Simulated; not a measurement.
# Converging the field response of a SrHfO3 (001), SrO faces film

Aim: a convergence study of the equivalent conductor thickness of a SrHfO3 (001), SrO faces film, with the cost of each setting.

Main program and level: unnamed code; plane-wave DFT, PBE, built-in PAW, in the first sound run; inputs show where later runs differ.

### 1. The structure

The cell holds 12 atoms: 3 Sr, 7 O and 2 Hf. Cell: a = 4.080 Å, b = 4.080 Å, c = 26.160 Å, α = 90.0°, β = 90.0°, γ = 90.0°. It derives from SrHfO3 (perovskite SrHfO3). Vacuum lies along c.

### 2. Run, setting first choice

The first choice: the default cutoff of 420 eV, a 6×6×1 mesh, 18 Å of vacuum, 0.1 V/Å and a tight threshold. Each later run changes one input against this one; other functionals and files bring their own cutoffs.

input.yaml reads:

```yaml
crystal:
  lattice:
    - [4.08, 0.0, 0.0]
    - [0.0, 4.08, 0.0]
    - [0.0, 0.0, 26.16]
  atoms:
    - { symbol: Sr, position: [0.0, 0.0, 0.3440366972] }
    - { symbol: O, position: [0.5, 0.5, 0.3440366972] }
    - { symbol: Hf, position: [0.5, 0.5, 0.4220183486] }
    - { symbol: O, position: [0.0, 0.5, 0.4220183486] }
    - { symbol: O, position: [0.5, 0.0, 0.4220183486] }
    - { symbol: Sr, position: [0.0, 0.0, 0.5] }
    - { symbol: O, position: [0.5, 0.5, 0.5] }
    - { symbol: Hf, position: [0.5, 0.5, 0.5779816514] }
    - { symbol: O, position: [0.0, 0.5, 0.5779816514] }
    - { symbol: O, position: [0.5, 0.0, 0.5779816514] }
    - { symbol: Sr, position: [0.0, 0.0, 0.6559633028] }
    - { symbol: O, position: [0.5, 0.5, 0.6559633028] }
kpoints:
  mp_grid: { grid: [6, 6, 1] }
hamiltonian:
  xc: pbe
scf:
  occupations: { method: fixed }
  convergence: { dr2_threshold: 1.0e-10 }
efield:
  axis: 3
  dipole_correction: true
  ramp_position: 0.97
  ramp_width: 0.06
  amplitude: 0.1
output:
  write_potential: true
  write_density: true
  volumetric_format: npy
```

Started as:

```
$ dft run input.yaml --threads 2 --pin off --max-ram 3072MiB --backend cpu --events-out ev --progress --plain --runs-dir out
```

Numbers of over 12 decimals in the logs are rounded to 6 here.

The log of the run:

```text
Engine: dft, x86_64-unknown-linux-gnu
Pseudopotentials: kind: paw
Pseudopotential: Sr, paw, valence charge 10, recommended cutoff 420 eV (normal), Sr.paw
Pseudopotential: O, paw, valence charge 6, recommended cutoff 420 eV (normal), O.paw
Pseudopotential: Hf, paw, valence charge 26, recommended cutoff 420 eV (normal), Hf.paw
Functional definition: PBE
  parameter kappa = 0.804
  parameter beta = 0.066725
  exchange = pbe_x(kappa = kappa, mu = beta*pi^2/3)
  correlation = pbe_c(beta = beta)
Crystal: 12 atoms, lattice volume = 435.470 Å³
Basis set: ecut = 420 eV, 8519 PW (Γ)
Bands: 75, of which v1, the nominal top of the filled ones, is band 62 counted from 1 (61 counted from 0)
Symmetry: 8 space group operations
k-points: 10 of 36
Non-local potential: Sr, projectors of the file, l = 0: 3, l = 1: 2, l = 2: 2
Non-local potential: O, projectors of the file, l = 0: 2, l = 1: 2, l = 2: 1
Non-local potential: Hf, projectors of the file, l = 0: 3, l = 1: 2, l = 2: 2, l = 3: 3
PAW form: soft (Blöchl's): semilocal exchange-correlation on the pseudo side does not see the compensation charge
PAW one-centre angular grid: Sr, 110 points (default); XC on 64 Gauss nodes
PAW one-centre angular grid: O, 110 points (default); XC on 64 Gauss nodes
PAW one-centre angular grid: Hf, 590 points (default); XC on 64 Gauss nodes
Initial density: superposition of atomic densities (neutral atoms: chi_scale 0, normalization atom, screened)
Initial wavefunctions: pseudopotential atomic-orbital guess
Functional: x = pbe(κ = 0.804, μ = 0.219515), c = pbe(β = 0.066725)
SCF iter   1: F=—  HF=-46082.368984 eV  |F-HF|=—  |Δ(HF+E_count)|=         —  Δρ=1.02e-1  dr2=5.44e1  ethr=3.10e-3  p=0.107 e·Å  D=4.46e-2 V/Å  ΔV_dip=-1.17 eV  dr2_dipole=2.19e-3  V_vac-E_F(+/−)=12.83/11.60 eV  ⟨swp⟩=6.7  Hψ=2940  notcnv=0  defer=90
efield: sawtooth ramp at fractional position 0.9700 (set: `efield.ramp_position`, or a place that a band, a saddle search or an elastic batch's reference lends), width 0.0600; the density the first Hamiltonian is built on has a dipole p = 0.107 e·Å; the dipole correction subtracts the counter field D = 4.46e-2 V/Å, which shifts the + side's vacuum level by -1.17 eV against the − side's; the planar-averaged density in the ramp window peaks in size at 8.3e-7 e/Å³
preconditioner: auto → Resta (q_TF=auto, 2.213 Å⁻¹)  ε∞=2.2  [insulator: Δε(μ)=6.518 eV  Ē_g=17.386 eV  n_scr=82 (ndim 8)  ℏωp=19.0 eV  f_vac=0.536  ε∞_Penn≈2.2  vacuum switching on, ρ_ref=2.2e-2 e/Å³]
SCF iter   2: F=—  HF=-46068.314482 eV  |F-HF|=—  |Δ(HF+E_count)|=    1.41e1  Δρ=5.63e-2  dr2=7.62e0  ethr=3.10e-3  p=0.079 e·Å  D=3.26e-2 V/Å  ΔV_dip=-0.85 eV  dr2_dipole=3.71e-4  V_vac-E_F(+/−)=5.68/4.14 eV  ⟨swp⟩=4.7  Hψ=1808  notcnv=0  defer=102  κ⁻¹=1.0e0(r=1)
SCF iter   3: F=—  HF=-46066.667207 eV  |F-HF|=—  |Δ(HF+E_count)|=    1.65e0  Δρ=1.54e-2  dr2=1.22e0  ethr=3.10e-3  p=0.087 e·Å  D=3.62e-2 V/Å  ΔV_dip=-0.95 eV  dr2_dipole=1.52e-4  V_vac-E_F(+/−)=5.54/4.09 eV  ⟨swp⟩=2.9  Hψ=1437  notcnv=0  defer=102  κ⁻¹=1.6e-2(r=2)
SCF iter   4: F=—  HF=-46066.452461 eV  |F-HF|=—  |Δ(HF+E_count)|=   2.15e-1  Δρ=9.56e-3  dr2=2.66e-1  ethr=9.83e-4  p=0.080 e·Å  D=3.30e-2 V/Å  ΔV_dip=-0.86 eV  dr2_dipole=7.01e-5  V_vac-E_F(+/−)=4.46/2.93 eV  ⟨swp⟩=3.0  Hψ=1051  notcnv=0  defer=107  κ⁻¹=8.7e-3(r=3)
SCF iter   5: F=—  HF=-46066.422710 eV  |F-HF|=—  |Δ(HF+E_count)|=   2.98e-2  Δρ=2.39e-3  dr2=1.69e-2  ethr=2.15e-4  p=0.082 e·Å  D=3.42e-2 V/Å  ΔV_dip=-0.89 eV  dr2_dipole=1.93e-5  V_vac-E_F(+/−)=3.97/2.47 eV  ⟨swp⟩=3.5  Hψ=1129  notcnv=0  defer=110  κ⁻¹=5.6e-4(r=4)
SCF iter   6: F=—  HF=-46066.426976 eV  |F-HF|=—  |Δ(HF+E_count)|=   4.27e-3  Δρ=8.82e-4  dr2=3.72e-3  ethr=1.36e-5  p=0.086 e·Å  D=3.57e-2 V/Å  ΔV_dip=-0.93 eV  dr2_dipole=6.45e-6  V_vac-E_F(+/−)=4.06/2.60 eV  ⟨swp⟩=3.4  Hψ=1407  notcnv=0  defer=110  κ⁻¹=4.3e-5(r=5)
SCF iter   7: F=—  HF=-46066.427602 eV  |F-HF|=—  |Δ(HF+E_count)|=   6.26e-4  Δρ=4.64e-4  dr2=8.42e-4  ethr=3.00e-6  p=0.085 e·Å  D=3.51e-2 V/Å  ΔV_dip=-0.92 eV  dr2_dipole=2.43e-6  V_vac-E_F(+/−)=3.97/2.49 eV  ⟨swp⟩=3.7  Hψ=1229  notcnv=0  defer=110  κ⁻¹=7.7e-6(r=6)
SCF iter   8: F=—  HF=-46066.427648 eV  |F-HF|=—  |Δ(HF+E_count)|=   4.53e-5  Δρ=1.22e-4  dr2=6.12e-5  ethr=6.79e-7  p=0.085 e·Å  D=3.54e-2 V/Å  ΔV_dip=-0.93 eV  dr2_dipole=5.93e-8  V_vac-E_F(+/−)=3.99/2.52 eV  ⟨swp⟩=2.2  Hψ=1097  notcnv=0  defer=110  κ⁻¹=8.6e-7(r=7)
SCF iter   9: F=—  HF=-46066.427665 eV  |F-HF|=—  |Δ(HF+E_count)|=   1.69e-5  Δρ=5.10e-5  dr2=8.39e-6  ethr=4.94e-8  p=0.085 e·Å  D=3.55e-2 V/Å  ΔV_dip=-0.93 eV  dr2_dipole=5.25e-9  V_vac-E_F(+/−)=4.00/2.53 eV  ⟨swp⟩=2.0  Hψ=1303  notcnv=0  defer=109  κ⁻¹=1.2e-7(r=8)
SCF iter  10: F=—  HF=-46066.427987 eV  |F-HF|=—  |Δ(HF+E_count)|=   3.22e-4  Δρ=2.67e-5  dr2=3.47e-6  ethr=6.76e-9  p=0.085 e·Å  D=3.55e-2 V/Å  ΔV_dip=-0.93 eV  dr2_dipole=5.48e-9  V_vac-E_F(+/−)=4.00/2.53 eV  ⟨swp⟩=2.1  Hψ=998  notcnv=0  defer=107  κ⁻¹=1.6e-7(r=8)
SCF iter  11: F=—  HF=-46066.427988 eV  |F-HF|=—  |Δ(HF+E_count)|=   6.96e-7  Δρ=6.72e-6  dr2=1.46e-7  ethr=2.80e-9  p=0.085 e·Å  D=3.55e-2 V/Å  ΔV_dip=-0.93 eV  dr2_dipole=6.06e-11  V_vac-E_F(+/−)=3.99/2.53 eV  ⟨swp⟩=2.0  Hψ=1053  notcnv=0  defer=107  κ⁻¹=1.5e-7(r=8)
SCF iter  12: F=—  HF=-46066.427988 eV  |F-HF|=—  |Δ(HF+E_count)|=  3.13e-10  Δρ=2.57e-6  dr2=2.08e-8  ethr=1.18e-10  p=0.085 e·Å  D=3.55e-2 V/Å  ΔV_dip=-0.93 eV  dr2_dipole=5.53e-11  V_vac-E_F(+/−)=3.99/2.53 eV  ⟨swp⟩=2.0  Hψ=1302  notcnv=0  defer=107  κ⁻¹=1.6e-7(r=8)
SCF iter  13: F=—  HF=-46066.427988 eV  |F-HF|=—  |Δ(HF+E_count)|=   1.32e-8  Δρ=1.04e-6  dr2=3.51e-9  ethr=1.68e-11  p=0.085 e·Å  D=3.55e-2 V/Å  ΔV_dip=-0.93 eV  dr2_dipole=1.58e-11  V_vac-E_F(+/−)=3.99/2.53 eV  ⟨swp⟩=2.0  Hψ=1303  notcnv=0  defer=107  κ⁻¹=4.8e-7(r=8)
SCF iter  14: F=—  HF=-46066.427988 eV  |F-HF|=—  |Δ(HF+E_count)|=  7.79e-10  Δρ=5.46e-7  dr2=7.95e-10  ethr=2.83e-12  p=0.085 e·Å  D=3.55e-2 V/Å  ΔV_dip=-0.93 eV  dr2_dipole=2.53e-13  V_vac-E_F(+/−)=3.99/2.53 eV  ⟨swp⟩=2.0  Hψ=1252  notcnv=0  defer=107  κ⁻¹=1.8e-7(r=8)
SCF iter  15: F=—  HF=-46066.427988 eV  |F-HF|=—  |Δ(HF+E_count)|=   1.35e-9  Δρ=3.48e-7  dr2=3.69e-10  ethr=1.00e-12  p=0.085 e·Å  D=3.55e-2 V/Å  ΔV_dip=-0.93 eV  dr2_dipole=7.54e-15  V_vac-E_F(+/−)=3.99/2.53 eV  ⟨swp⟩=2.0  Hψ=1302  notcnv=0  defer=107  κ⁻¹=5.3e-7(r=8)
SCF iter  16: F=-46066.427988 eV  HF=-46066.427988 eV  |F-HF|=1.02e-10  |Δ(HF+E_count)|=  1.53e-10  Δρ=8.47e-8  dr2=2.25e-11  ethr=1.00e-12  p=0.085 e·Å  D=3.55e-2 V/Å  ΔV_dip=-0.93 eV  dr2_dipole=2.10e-15  V_vac-E_F(+/−)=3.99/2.53 eV  ⟨swp⟩=21.5  Hψ=5044  notcnv=0
SCF 1 converged in 16 iterations: F = -46066.427988 eV  dr2 = 2.25e-11
  greatest PAW one-centre occupation: 0.999 electrons in one spin orbital (limit 2), on the Hf atom at site 2 (counted from 0), in its partial waves of l = 0
WARN: The output density's exchange-correlation potential varies sharply where the density is thin. Do not read a vacuum level from v_tot or v_xc, or from such a field of the output density. On a cell that repeats whose density bears no net charge and no dipole along the vacuum's axis use v_es (v_loc + v_h of the components); under efield.dipole_correction with no amplitude use v_es + v_field, which holds any externa [...]
SCF converged after 16 iterations
Stability not checked: this state was not tested for a lower state beside it, because the mixer in use, unlike msr1, does not test its closes by its own steps (another_mixer; see scf.mixing.algorithm and scf.lower_state_search)
Free energy (F): -46066.427988 eV
Harris-Foulkes:  -46066.427988 eV  (|F-HF|=1.02e-10)
Internal energy: -46066.427988 eV  (E = F + TS)
E sigma→0 (E₀):  -46066.427988 eV
Fermi energy:    2.212091 eV
Dipole field:    D = 0.035508 V/Å  (p = 0.085453 e·Å, saw-weighted, corrected)
Work function:   not extracted (applied field tilts the vacuum); planar V_es + V_field profile in the machine report
Levels:          The Fermi level and band energies are counted from a zero that moves with the ramp; work functions are not
--- Per-component energies (eV) ---
  E_band       = -1339.153275
  E_kinetic    = 2809.477266
  E_local      = -171409.048921  (includes V_loc(G=0)·N_el)
  E_nonlocal   = -1542.958413
  E_hartree    = 84009.347129
  E_xc         = -1641.894827
  E_vxc        = -1684.338754  (∫ρ·V_xc dr)
  E_paw        = -23048.462344  (= ΣΔE_a)
  E_vpaw       = 2469.009772  (= ΣTr[D̂ρ^β])
  E_aug_tail   = 0.017222  (compensation charges beyond the density's cutoff)
  E_efield     = -0.007028  (sawtooth field / dipole correction)
  E_vefield    = -0.005511  (∫n·V_field dr)
  E_ewald      = 64757.101928
  E_smearing   = -0.000000  (= −TS)
  E_closure    = -0.000000  (closes the sum)
  Σ components = -46066.427988   (vs F -46066.427988, Δ=0.00e0)
--- Band table (eV; the first three rows and the last of 10) ---
  k-point 0: bands = [... 58 lower, 1.9614, 1.9614, 2.1419, 2.1419, 4.1823, 4.6454, 5.3468, 6.2505, ... 9 higher]
  k-point 1: bands = [... 58 lower, 1.6767, 1.8443, 2.0666, 2.0943, 4.4116, 4.8709, 5.6012, 6.5796, ... 9 higher]
  k-point 2: bands = [... 58 lower, 1.6953, 1.9622, 2.0145, 2.0937, 5.0587, 5.5006, 6.3256, 6.9657, ... 9 higher]
  k-point 9: bands = [... 58 lower, 2.1199, 2.1525, 2.1525, 2.2121, 6.9572, 6.9572, 7.1986, 7.1986, ... 9 higher]
```

Wall time 49 s (2 threads of Intel Xeon at 2.10GHz (Emerald Rapids), shared host); peak memory 0.89 GiB; 80 s of CPU time.

In the SCF lines HF is the Harris–Foulkes energy and dr2 the Hartree energy of the density residual, in eV; the loop may stop once dr2 is under the threshold and the program's other checks hold. Hψ counts applications of the Hamiltonian.

Numbers from this step:

```
gap on the k-mesh                       : 1.970 eV
dipole along the normal                 : 0.08545 e·Å
equivalent conductor thickness p/(ε₀AE) : 9.289 Å
```

Running mean over 4.08 Å of the planar mean, with the applied field; the ramp of the sawtooth is left out. The electron's electrostatic potential energy less the highest filled level by z:

z (Å), electron's electrostatic potential energy less the highest filled level (eV) and a bar from the least value:
```
        4       2.85 ###########################
        5       2.93 ###########################
        6       2.85 ###########################
        7       0.49 ###################
        8      -1.63 #############
        9      -3.63 ######
       10      -5.52 
       11      -5.54 
       12      -5.49 
       13      -5.46 
       14      -5.44 
       15      -5.45 
       16      -5.44 
       17      -4.01 #####
       18      -1.52 #############
       19       0.18 ##################
       20       3.24 ############################
       21       3.60 #############################
       22       3.72 ##############################
       23       3.82 ##############################
```

The dipole corresponds to a conductor 9.289 Å thick.

### 3. Single point, box 26.2 Å

input.yaml, as its differences from that of step 2:

```diff
@@ -31,2 +31,4 @@
   amplitude: 0.1
+basis:
+  ecutwfc: "250 eV"
 output:
```

The log of the run:

```text
Warning: basis.ecutwfc = 250 eV is below the records' recommended 420 eV, and the density's cutoff is lower with it unless basis.ecutrho_ratio is high enough to keep the records' density cutoff: compare with a run at a higher cutoff
[...]
k-point 0: bands = [... 58 lower, 1.8736, 1.9015, 2.0236, 2.0236, 4.1274, 4.5953, 5.1060, 6.1354, ... 9 higher]
  k-point 1: bands = [... 58 lower, 1.6433, 1.7550, 1.9517, 2.0559, 4.3589, 4.8225, 5.3602, 6.3862, ... 9 higher]
  k-point 2: bands = [... 58 lower, 1.6283, 1.8746, 1.9865, 2.0552, 5.0138, 5.4595, 6.0890, 6.9335, ... 9 higher]
  k-point 9: bands = [... 58 lower, 2.0600, 2.1060, 2.1060, 2.1540, 6.9271, 6.9271, 7.1657, 7.1657, ... 9 higher]
[key lines of the parts left out:]
SCF converged after 15 iterations
Free energy (F): -46051.742634 eV
Fermi energy:    2.153969 eV
Dipole field:    D = 0.035659 V/Å  (p = 0.085816 e·Å, saw-weighted, corrected)
```

Run time: 18 s. Hardware: 2 threads; peak memory 0.55 GiB.

The dipole corresponds to a conductor 9.328 Å thick, +0.42 % from the first choice, at 0.34 times its CPU time.

### 4. Run, box 26.2 Å

input.yaml, as its differences from that of step 3:

```diff
@@ -32,3 +32,3 @@
 basis:
-  ecutwfc: "250 eV"
+  ecutwfc: "330 eV"
 output:
```

The log of the run:

```text
[...]
Crystal: 12 atoms, lattice volume = 435.470 Å³
Basis set: ecut = 330 eV, 5901 PW (Γ)
Bands: 75, of which v1, the nominal top of the filled ones, is band 62 counted from 1 (61 counted from 0)
Symmetry: 8 space group operations
k-points: 10 of 36
[...]
k-point 0: bands = [... 58 lower, 1.9519, 1.9519, 2.1271, 2.1271, 4.1820, 4.6445, 5.2927, 6.2455, ... 9 higher]
  k-point 1: bands = [... 58 lower, 1.6744, 1.8359, 2.0570, 2.0882, 4.4120, 4.8708, 5.5468, 6.5422, ... 9 higher]
  k-point 2: bands = [... 58 lower, 1.6893, 1.9571, 2.0106, 2.0897, 5.0596, 5.5008, 6.2729, 6.9621, ... 9 higher]
  k-point 9: bands = [... 58 lower, 2.1225, 2.1523, 2.1523, 2.2152, 6.9559, 6.9559, 7.1972, 7.1972, ... 9 higher]
[key lines of the parts left out:]
SCF converged after 15 iterations
Free energy (F): -46065.207254 eV
Fermi energy:    2.215161 eV
Dipole field:    D = 0.035495 V/Å  (p = 0.085420 e·Å, saw-weighted, corrected)
```

The job ended after 31 s (2 threads; peak memory 0.7 GiB).

The dipole corresponds to a conductor 9.285 Å thick, -0.04 % from the first choice, at 0.67 times its CPU time.

### 5. Single point, box 26.2 Å (run 2)

input.yaml, as its differences from that of step 4:

```diff
@@ -32,3 +32,3 @@
 basis:
-  ecutwfc: "330 eV"
+  ecutwfc: "600 eV"
 output:
```

The log of the run:

```text
[...]
Crystal: 12 atoms, lattice volume = 435.470 Å³
Basis set: ecut = 600 eV, 14525 PW (Γ)
Bands: 75, of which v1, the nominal top of the filled ones, is band 62 counted from 1 (61 counted from 0)
Symmetry: 8 space group operations
k-points: 10 of 36
[...]
k-point 0: bands = [... 58 lower, 1.9613, 1.9613, 2.1419, 2.1419, 4.1874, 4.6492, 5.3526, 6.2514, ... 9 higher]
  k-point 1: bands = [... 58 lower, 1.6772, 1.8440, 2.0665, 2.0949, 4.4167, 4.8747, 5.6070, 6.5863, ... 9 higher]
  k-point 2: bands = [... 58 lower, 1.6948, 1.9620, 2.0151, 2.0941, 5.0633, 5.5041, 6.3314, 6.9675, ... 9 higher]
  k-point 9: bands = [... 58 lower, 2.1209, 2.1533, 2.1533, 2.2131, 6.9580, 6.9580, 7.1994, 7.1994, ... 9 higher]
[key lines of the parts left out:]
SCF converged after 16 iterations
Free energy (F): -46066.474034 eV
Fermi energy:    2.213052 eV
Dipole field:    D = 0.035495 V/Å  (p = 0.085422 e·Å, saw-weighted, corrected)
```

Wall time 92 s (2 threads); peak memory 1.3 GiB; 2.5 min of CPU time.

The dipole corresponds to a conductor 9.286 Å thick, -0.04 % from the first choice, at 1.9 times its CPU time.

### 6. Run, box 26.2 Å (run 2)

input.yaml, as its differences from that of step 5:

```diff
@@ -19,3 +19,3 @@
 kpoints:
-  mp_grid: { grid: [6, 6, 1] }
+  mp_grid: { grid: [1, 1, 1] }
 hamiltonian:
@@ -31,4 +31,2 @@
   amplitude: 0.1
-basis:
-  ecutwfc: "600 eV"
 output:
```

The log of the run:

```text
[...]
Crystal: 12 atoms, lattice volume = 435.470 Å³
Basis set: ecut = 420 eV, 8519 PW (Γ)
Bands: 75, of which v1, the nominal top of the filled ones, is band 62 counted from 1 (61 counted from 0)
Symmetry: 8 space group operations
k-points: 1
[...]
Internal energy: -46046.953149 eV  (E = F + TS)
E sigma→0 (E₀):  -46046.953149 eV
Fermi energy:    2.459436 eV
Dipole field:    D = 0.043457 V/Å  (p = 0.104582 e·Å, saw-weighted, corrected)
Work function:   not extracted (applied field tilts the vacuum); planar V_es + V_field profile in the machine report
[...]
--- Band table (eV) ---
  k-point 0: bands = [... 58 lower, 2.3521, 2.3521, 2.4594, 2.4594, 4.1182, 4.4330, 5.5029, 5.5337, ... 9 higher]
[key lines of the parts left out:]
SCF converged after 17 iterations
Free energy (F): -46046.953149 eV
```

Elapsed: 12 s, on 2 threads; peak memory 0.46 GiB; 11 s of CPU time.

The dipole corresponds to a conductor 11.368 Å thick, +22.39 % from the first choice, at 0.14 times its CPU time.

### 7. Single point, box 26.2 Å (run 3)

input.yaml, as its differences from that of step 6:

```diff
@@ -19,3 +19,3 @@
 kpoints:
-  mp_grid: { grid: [1, 1, 1] }
+  mp_grid: { grid: [2, 2, 1] }
 hamiltonian:
```

The log of the run:

```text
[...]
Crystal: 12 atoms, lattice volume = 435.470 Å³
Basis set: ecut = 420 eV, 8519 PW (Γ)
Bands: 75, of which v1, the nominal top of the filled ones, is band 62 counted from 1 (61 counted from 0)
Symmetry: 8 space group operations
k-points: 3 of 4
[...]
Work function:   not extracted (applied field tilts the vacuum); planar V_es + V_field profile in the machine report
[...]
--- Band table (eV) ---
  k-point 0: bands = [... 58 lower, 1.9995, 1.9995, 2.1662, 2.1662, 4.1781, 4.6257, 5.3504, 6.1900, ... 9 higher]
  k-point 1: bands = [... 58 lower, 1.6701, 1.9400, 2.0115, 2.1208, 5.8231, 6.1854, 6.3126, 6.6943, ... 9 higher]
  k-point 2: bands = [... 58 lower, 2.1444, 2.1444, 2.1714, 2.2596, 6.9500, 6.9500, 7.1789, 7.1789, ... 9 higher]
[key lines of the parts left out:]
SCF converged after 16 iterations
Free energy (F): -46065.672962 eV
Fermi energy:    2.259612 eV
Dipole field:    D = 0.036460 V/Å  (p = 0.087744 e·Å, saw-weighted, corrected)
```

It took 20 s on 2 threads; peak memory 0.72 GiB; 29 s of CPU time.

The dipole corresponds to a conductor 9.538 Å thick, +2.68 % from the first choice, at 0.36 times its CPU time.

### 8. Single point, box 26.2 Å (run 4)

input.yaml, as its differences from that of step 7:

```diff
@@ -19,3 +19,3 @@
 kpoints:
-  mp_grid: { grid: [2, 2, 1] }
+  mp_grid: { grid: [3, 3, 1] }
 hamiltonian:
```

The log of the run:

```text
[...]
Crystal: 12 atoms, lattice volume = 435.470 Å³
Basis set: ecut = 420 eV, 8519 PW (Γ)
Bands: 75, of which v1, the nominal top of the filled ones, is band 62 counted from 1 (61 counted from 0)
Symmetry: 8 space group operations
k-points: 3 of 9
[...]
Work function:   not extracted (applied field tilts the vacuum); planar V_es + V_field profile in the machine report
[...]
--- Band table (eV) ---
  k-point 0: bands = [... 58 lower, 1.9710, 1.9710, 2.1494, 2.1494, 4.1816, 4.6436, 5.3461, 6.2430, ... 9 higher]
  k-point 1: bands = [... 58 lower, 1.7030, 1.9687, 2.0171, 2.0926, 5.0581, 5.4988, 6.3249, 6.9648, ... 9 higher]
  k-point 2: bands = [... 58 lower, 1.8626, 1.8903, 2.0277, 2.0904, 5.8043, 6.1910, 7.1401, 7.2416, ... 9 higher]
[key lines of the parts left out:]
SCF converged after 16 iterations
Free energy (F): -46066.343734 eV
Fermi energy:    2.149393 eV
Dipole field:    D = 0.035594 V/Å  (p = 0.085659 e·Å, saw-weighted, corrected)
```

Wall time 14 s (2 threads); peak memory 0.69 GiB; 23 s of CPU time.

The dipole corresponds to a conductor 9.311 Å thick, +0.24 % from the first choice, at 0.28 times its CPU time.

(Part 1 of 3 ends here.)

[Logs are printed without paths, hosts, clocks, repeated set-up lines and the standing remarks that a program may print on its own settings, such as how far it seeks lower states.]

[Hosts, paths, dates, database ids (printed as entryN), source tags and the programs' standing remarks are cut or masked in the printed files.]

[Maps of the electrostatic potential energy from the program leave out the sawtooth potential of an applied field or a dipole correction, so their vacuum need not be flat; planar profiles and work functions include it.]
